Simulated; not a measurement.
# Zn/BeO/Ru: conductance against the thickness of the layer, part 2 of 6

Aim: the conductance of Zn/BeO/Ru junctions as the barrier thickens. The lower electrode is Zn hcp(0001), the upper one Ru hcp(0001); the barrier is BeO wurtzite(0001) (whole bilayers). In the first transport cell, after relaxation, the nearest pair of electrode and barrier is Zn–O at 2.13 Å, along the normal, at the lower face and Ru–Be at 2.68 Å, along the normal, at the upper one. All share a net of side 2.685 Å, which strains the lower electrode by +0.9 %, the upper one by -1.3 % and the barrier by -0.9 %, against typed lattice constants near PBE's. The first steps treat the bulk electrodes alone.

PBE DFT, plane waves, PAW files (the session's first sound run).

So far. Step 3 (Layer spacing of the electrode, electrode Ru hcp(0001) …): Little changed from the start: no atom moved by 0.005 Å and no cell edge by 0.1 %.

## Step 4: Relaxation

System of this step: Zn/BeO/Ru. The cell holds 16 atoms: 4 Zn, 4 O, 4 Be and 4 Ru. Its edges and angles: a = 2.685 Å, b = 2.685 Å, c = 41.456 Å, α = 90.0°, β = 90.0°, γ = 120.0°. Vacuum lies along c.

Tunnelling depends exponentially on distance, so the interfaces are relaxed first. A short slab in vacuum serves: only the barrier and the layers next to it are taken over, and later cells can add or drop layers in the barrier's middle. The dipole correction removes the field that unlike faces would set up across the vacuum.

Contents of input.yaml:

```yaml
crystal:
  lattice:
    - [2.685, 0.0, 0.0]
    - [-1.3425, 2.3252782092, 0.0]
    - [0.0, 0.0, 41.4564283921]
  atoms:
    - { symbol: Zn, position: [0.0, 0.0, 0.1929736909] }
    - { symbol: Zn, position: [0.33333333, 0.66666667, 0.2522821553] }
    - { symbol: Zn, position: [0.0, 0.0, 0.3115906196] }
    - { symbol: Zn, position: [0.33333333, 0.66666667, 0.370899084] }
    - { symbol: O, position: [0.33333333, 0.66666667, 0.4174539869] }
    - { symbol: Be, position: [0.66666667, 0.33333333, 0.4305929585] }
    - { symbol: O, position: [0.66666667, 0.33333333, 0.4708644404] }
    - { symbol: Be, position: [0.33333333, 0.66666667, 0.484003412] }
    - { symbol: O, position: [0.33333333, 0.66666667, 0.524274894] }
    - { symbol: Be, position: [0.66666667, 0.33333333, 0.5374138655] }
    - { symbol: O, position: [0.66666667, 0.33333333, 0.5776853475] }
    - { symbol: Be, position: [0.33333333, 0.66666667, 0.5908243191] }
    - { symbol: Ru, position: [0.33333333, 0.66666667, 0.6504049461] }
    - { symbol: Ru, position: [0.0, 0.0, 0.7026120671] }
    - { symbol: Ru, position: [0.33333333, 0.66666667, 0.7548191881] }
    - { symbol: Ru, position: [0.0, 0.0, 0.8070263091] }
kpoints:
  mp_grid: { grid: [12, 12, 1] }
scf:
  occupations: { method: fermi_dirac, width: 0.1 }
  max_iter: 150
hamiltonian:
  xc: pbe
efield:
  axis: 3
  dipole_correction: true
relax:
  f_tol: 0.04
  max_steps: 60
output:
  forces: true
```

Command:

```console
$ dft run input.yaml --threads 4 --pin off --max-ram 10240MiB --backend cpu --events-out ev --progress --plain --runs-dir out
```

Numbers of over 12 decimals in the logs are rounded to 6 here.

The log of the run:

```text
[...]
Crystal: 16 atoms, lattice volume = 258.828 Å³
Basis set: ecut = 420 eV, 5137 PW (Γ), exchange–correlation on 36×36×576 points (8 copies of the dense FFT grid, shifted against one another)
Bands: 88, of which v1, the nominal top of the filled ones, is band 72 counted from 1 (71 counted from 0)
Symmetry: 6 space group operations
[...]
k-points: 19 of 144 (time reversal used)
[...]
SCF iter   1: F=—  HF=-39443.173081 eV  |F-HF|=—  |Δ(HF+E_count)|=         —  Δρ=3.87e-2  dr2=6.01e2  ethr=1.77e-3  p=-0.115 e·Å  D=-8.07e-2 V/Å  ΔV_dip=3.35 eV  dr2_dipole=7.79e2  V_vac-E_F(+/−)=5.47/2.12 eV  ⟨swp⟩=11.5  Hψ=9376  notcnv=0  defer=22
efield: sawtooth ramp at fractional position 0.9500 (placed from the atoms, in the widest stretch of the axis that holds none; the zero of the levels goes with the place), width 0.1000; the density the first Hamiltonian is built on has a dipole p = -0.115 e·Å; the dipole correction subtracts the counter field D = -8.07e-2 V/Å, which shifts the + side's vacuum level by +3.35 eV against the − side's; the planar-averaged density in the ramp window peaks in size at 1.4e-4 e/Å³
[...]
SCF iter   2: F=—  HF=-39440.614613 eV  |F-HF|=—  |Δ(HF+E_count)|=    2.56e0  Δρ=1.08e-2  dr2=8.20e0  ethr=1.77e-3  p=-0.027 e·Å  D=-1.91e-2 V/Å  ΔV_dip=0.79 eV  dr2_dipole=5.71e0  V_vac-E_F(+/−)=5.10/4.31 eV  ⟨swp⟩=2.8  Hψ=2274  notcnv=0  defer=32
[...]
SCF iter  10: F=-39440.420752 eV  HF=-39440.420764 eV  |F-HF|=1.15e-5  |Δ(HF+E_count)|=   1.88e-6  Δρ=2.88e-5  dr2=7.91e-6  ethr=2.78e-8  p=-0.035 e·Å  D=-2.47e-2 V/Å  ΔV_dip=1.02 eV  dr2_dipole=4.19e-6  V_vac-E_F(+/−)=5.18/4.16 eV  ⟨swp⟩=3.8  Hψ=6578  notcnv=0
SCF 1 converged in 10 iterations: F = -39440.420752 eV  dr2 = 7.91e-6
[...]
relax step   1: F+E_penalty+E_count = -39440.42075233 eV  Δ(F+E_penalty+E_count) = +0.000e0 eV  max|allowed force component| = 1.592e0 eV/Å  Δτ_max = 0.0000 Å  (10 SCF iters, dr2 threshold 4.00e-5 eV, accepted)
[...]
SCF iter   1: F=—  HF=-39440.606365 eV  |F-HF|=—  |Δ(HF+E_count)|=         —  Δρ=1.19e-2  dr2=3.21e0  ethr=2.24e-3  p=-0.035 e·Å  D=-2.47e-2 V/Å  ΔV_dip=1.02 eV  dr2_dipole=1.33e-1  V_vac-E_F(+/−)=5.12/4.09 eV  ⟨swp⟩=1.0  Hψ=6270  notcnv=0  defer=41
efield: sawtooth ramp at fractional position 0.9500 (handed on by an earlier solve), width 0.1000; the density the first Hamiltonian is built on has a dipole p = -0.035 e·Å; the dipole correction subtracts the counter field D = -2.47e-2 V/Å, which shifts the + side's vacuum level by +1.02 eV against the − side's; the planar-averaged density in the ramp window peaks in size at 1.9e-5 e/Å³
[...]
SCF iter   2: F=—  HF=-39440.555041 eV  |F-HF|=—  |Δ(HF+E_count)|=   5.13e-2  Δρ=5.44e-3  dr2=3.48e-1  ethr=2.23e-3  p=-0.035 e·Å  D=-2.45e-2 V/Å  ΔV_dip=1.02 eV  dr2_dipole=3.12e-2  V_vac-E_F(+/−)=5.11/4.09 eV  ⟨swp⟩=2.0  Hψ=1805  notcnv=0  defer=41
[...]
SCF iter   8: F=-39440.522306 eV  HF=-39440.522309 eV  |F-HF|=3.37e-6  |Δ(HF+E_count)|=   5.55e-6  Δρ=4.80e-5  dr2=9.60e-6  ethr=4.06e-8  p=-0.033 e·Å  D=-2.30e-2 V/Å  ΔV_dip=0.96 eV  dr2_dipole=5.66e-8  V_vac-E_F(+/−)=5.10/4.15 eV  ⟨swp⟩=4.1  Hψ=5351  notcnv=0
SCF 2 converged in 8 iterations: F = -39440.522306 eV  dr2 = 9.60e-6
relax step   2: F+E_penalty+E_count = -39440.52230606 eV  Δ(F+E_penalty+E_count) = -1.016e-1 eV  max|allowed force component| = 1.042e0 eV/Å  Δτ_max = 0.1560 Å  (8 SCF iters, dr2 threshold 1.00e-4 eV, accepted)
[...]
SCF iter   6: F=-39440.586486 eV  HF=-39440.586498 eV  |F-HF|=1.23e-5  |Δ(HF+E_count)|=   1.40e-6  Δρ=5.27e-5  dr2=1.72e-5  ethr=2.87e-8  p=-0.034 e·Å  D=-2.36e-2 V/Å  ΔV_dip=0.98 eV  dr2_dipole=2.17e-6  V_vac-E_F(+/−)=5.12/4.14 eV  ⟨swp⟩=5.5  Hψ=6387  notcnv=0
WARN: efield: at this solve's end the planar-averaged density reaches 1.77e-5 e/Å³ inside the ramp window [0.9259, 0.0741] (bound 1e-5 e/Å³), and -1.08e-5 e/Å³ on another of its planes; by the running means of the window's planes the mean density over a ramp is at most 1.16e-5 e/Å³, which is held to the bound (the quickstart, § The vacuum guard, A window that rings); the window's nearer edge stands 4.71 Å from this s [...]
SCF 3 converged in 6 iterations: F = -39440.586486 eV  dr2 = 1.72e-5
relax step   3: F+E_penalty+E_count = -39440.58648584 eV  Δ(F+E_penalty+E_count) = -6.418e-2 eV  max|allowed force component| = 4.309e-1 eV/Å  Δτ_max = 0.0781 Å  (6 SCF iters, dr2 threshold 6.79e-5 eV, accepted)
[...]
relax step   4: F+E_penalty+E_count = -39440.55006457 eV  Δ(F+E_penalty+E_count) = +3.642e-2 eV  max|allowed force component| = 8.730e-1 eV/Å  Δτ_max = 0.1578 Å  (8 SCF iters, dr2 threshold 3.18e-5 eV, rejected (line search))
[...]
relax step   5: F+E_penalty+E_count = -39440.61761515 eV  Δ(F+E_penalty+E_count) = -3.113e-2 eV  max|allowed force component| = 1.124e-1 eV/Å  Δτ_max = 0.0767 Å  (10 SCF iters, accepted)
[...]
relax step   6: F+E_penalty+E_count = -39440.61858608 eV  Δ(F+E_penalty+E_count) = -9.709e-4 eV  max|allowed force component| = 9.411e-2 eV/Å  Δτ_max = 0.0300 Å  (9 SCF iters, accepted)
[...]
relax step   7: F+E_penalty+E_count = -39440.61965917 eV  Δ(F+E_penalty+E_count) = -1.073e-3 eV  max|allowed force component| = 5.170e-2 eV/Å  Δτ_max = 0.0232 Å  (9 SCF iters, accepted)
SCF iter   1: F=—  HF=-39440.620106 eV  |F-HF|=—  |Δ(HF+E_count)|=         —  Δρ=4.11e-4  dr2=1.20e-3  ethr=3.47e-5  p=-0.035 e·Å  D=-2.48e-2 V/Å  ΔV_dip=1.03 eV  dr2_dipole=2.96e-6  V_vac-E_F(+/−)=5.12/4.09 eV  ⟨swp⟩=2.1  Hψ=3301  notcnv=0  defer=52
[...]
SCF iter   7: F=-39440.619943 eV  HF=-39440.619943 eV  |F-HF|=1.30e-8  |Δ(HF+E_count)|=   5.99e-8  Δρ=2.68e-6  dr2=2.17e-8  ethr=6.94e-11  p=-0.036 e·Å  D=-2.49e-2 V/Å  ΔV_dip=1.03 eV  dr2_dipole=3.59e-10  V_vac-E_F(+/−)=5.12/4.09 eV  ⟨swp⟩=5.1  Hψ=6364  notcnv=0
[...]
SCF 8 converged in 7 iterations: F = -39440.619943 eV  dr2 = 2.17e-8
relax step   8: F+E_penalty+E_count = -39440.61994292 eV  Δ(F+E_penalty+E_count) = -2.838e-4 eV  max|allowed force component| = 1.683e-2 eV/Å  Δτ_max = 0.0069 Å  (7 SCF iters, accepted)
SCF converged after 7 iterations
Free energy (F): -39440.619943 eV
[...]
Internal energy: -39440.437841 eV  (E = F + TS)
E sigma→0 (E₀):  -39440.528892 eV
Entropy (-TS):   -0.182102 eV (-11.381 meV/atom)
Fermi energy:    7.826813 eV
Dipole field:    D = -0.024887 V/Å  (p = -0.035598 e·Å, saw-weighted, corrected)
Work function:   Φ+ = 5.1215 eV   Φ− = 4.0899 eV
Levels:          The Fermi level and band energies are counted from a zero that moves with the ramp; work functions are not
Vacuum region:   at the solve's end the planar-averaged density reaches 1.88e-5 e/Å³ inside the ramp window [0.9237, 0.0719] (bound 1e-5 e/Å³); by the running means of the window's planes the mean density over a ramp is at most 1.06e-5 e/Å³, which is held to the bound (the quickstart, § The vacuum guard, A window that rings)
[...]
--- Forces (eV/Å), atoms counted from 1 ---
  atom   1  Zn     0.00000000     0.00000000     0.00085466
  atom   2  Zn    -0.00000000    -0.00000000    -0.00021077
  atom   3  Zn     0.00000000     0.00000000     0.00061380
  atom   4  Zn    -0.00000000    -0.00000000    -0.00590600
  atom   5  O      0.00000000     0.00000000     0.00298184
  atom   6  Be     0.00000000     0.00000000     0.00346111
  atom   7  O     -0.00000000    -0.00000000     0.00422563
  atom   8  Be    -0.00000000    -0.00000000    -0.00910687
  atom   9  O      0.00000000     0.00000000     0.00970666
  atom  10  Be     0.00000000     0.00000000    -0.00402470
  atom  11  O     -0.00000000    -0.00000000    -0.01682969
  atom  12  Be    -0.00000000    -0.00000000     0.01040571
  atom  13  Ru     0.00000000    -0.00000000     0.00308054
  atom  14  Ru     0.00000000     0.00000000     0.00208153
  atom  15  Ru    -0.00000000    -0.00000000    -0.00122993
  atom  16  Ru    -0.00000000    -0.00000000    -0.00011322
  max |Σ_I F_I| component: 9.70e-6 eV/Å
--- Relaxed structure (8 steps of the walk, 7 accepted, 0 SCFs on fresh bases) ---
  F+E_penalty+E_count = -39440.61994292 eV   max|allowed force component| = 1.683e-2 eV/Å
  atoms:
    - { symbol: Zn, position: [1.5334407207296602e-17, -6.476300983873248e-17, 0.185728] }
    - { symbol: Zn, position: [0.333333, 0.666667, 0.246011] }
    - { symbol: Zn, position: [2.091858846228154e-17, -6.476300983873247e-17, 0.307602] }
    - { symbol: Zn, position: [0.333333, 0.666667, 0.367519] }
    - { symbol: O, position: [0.333333, 0.666667, 0.418967] }
    - { symbol: Be, position: [0.666667, 0.333333, 0.430535] }
    - { symbol: O, position: [0.666667, 0.333333, 0.472099] }
    - { symbol: Be, position: [0.333333, 0.666667, 0.484010] }
    - { symbol: O, position: [0.333333, 0.666667, 0.525450] }
    - { symbol: Be, position: [0.666667, 0.333333, 0.537388] }
    - { symbol: O, position: [0.666667, 0.333333, 0.578991] }
    - { symbol: Be, position: [0.333333, 0.666667, 0.590820] }
    - { symbol: Ru, position: [0.333333, 0.666667, 0.655568] }
    - { symbol: Ru, position: [3.4904378088674895e-17, -6.476300983873253e-17, 0.706782] }
    - { symbol: Ru, position: [0.333333, 0.666667, 0.758745] }
    - { symbol: Ru, position: [3.200589684479704e-17, -6.476300983873253e-17, 0.809506] }
```

The job ended after 70 s (4 threads of Arm Neoverse V2, shared host; peak memory 1.1 GiB; 4.6 min of CPU time).

This run has no spin polarisation, although Ru can carry a moment.

The steps of the relaxation:

```csv
step,energy less that of the first step (eV),largest force component (eV/Å)
1,0.0000,1.5923
2,-0.1016,1.0420
3,-0.1657,0.4309
4,-0.1293,0.8730
5,-0.1969,0.1124
6,-0.1978,0.0941
7,-0.1989,0.0517
8,-0.1992,0.0168
```

Relaxation step 4 was tried and not accepted.

Forces are held to the 6 operations that the run works with; a distortion that breaks them can't arise in this run.

The atoms that moved most (Å):

```csv
atom,dx,dy,dz,length
Zn1,0.000,0.000,-0.300,0.300
Zn2,0.000,0.000,-0.260,0.260
Ru13,0.000,0.000,0.214,0.214
Ru14,0.000,0.000,0.173,0.173
Zn3,0.000,0.000,-0.165,0.165
Ru15,0.000,0.000,0.163,0.163
Zn4,0.000,0.000,-0.140,0.140
Ru16,0.000,0.000,0.103,0.103
```

Numbers from this step:

* free energy: -39440.6199 eV
* Fermi energy: 7.827 eV

The largest force component on a free atom ends at 0.017 eV/Å. At one or more of this run's solves the program warned of density in the dipole ramp over its bound, where dipole, forces and levels can be off.

[end of part 2 of 6]

[Logs are printed without paths, hosts, clocks, repeated set-up lines and the standing remarks that a program may print on its own settings, such as how far it seeks lower states.]

[Hosts, paths, dates, database ids (printed as entryN), source tags and the programs' standing remarks are cut or masked in the printed files.]
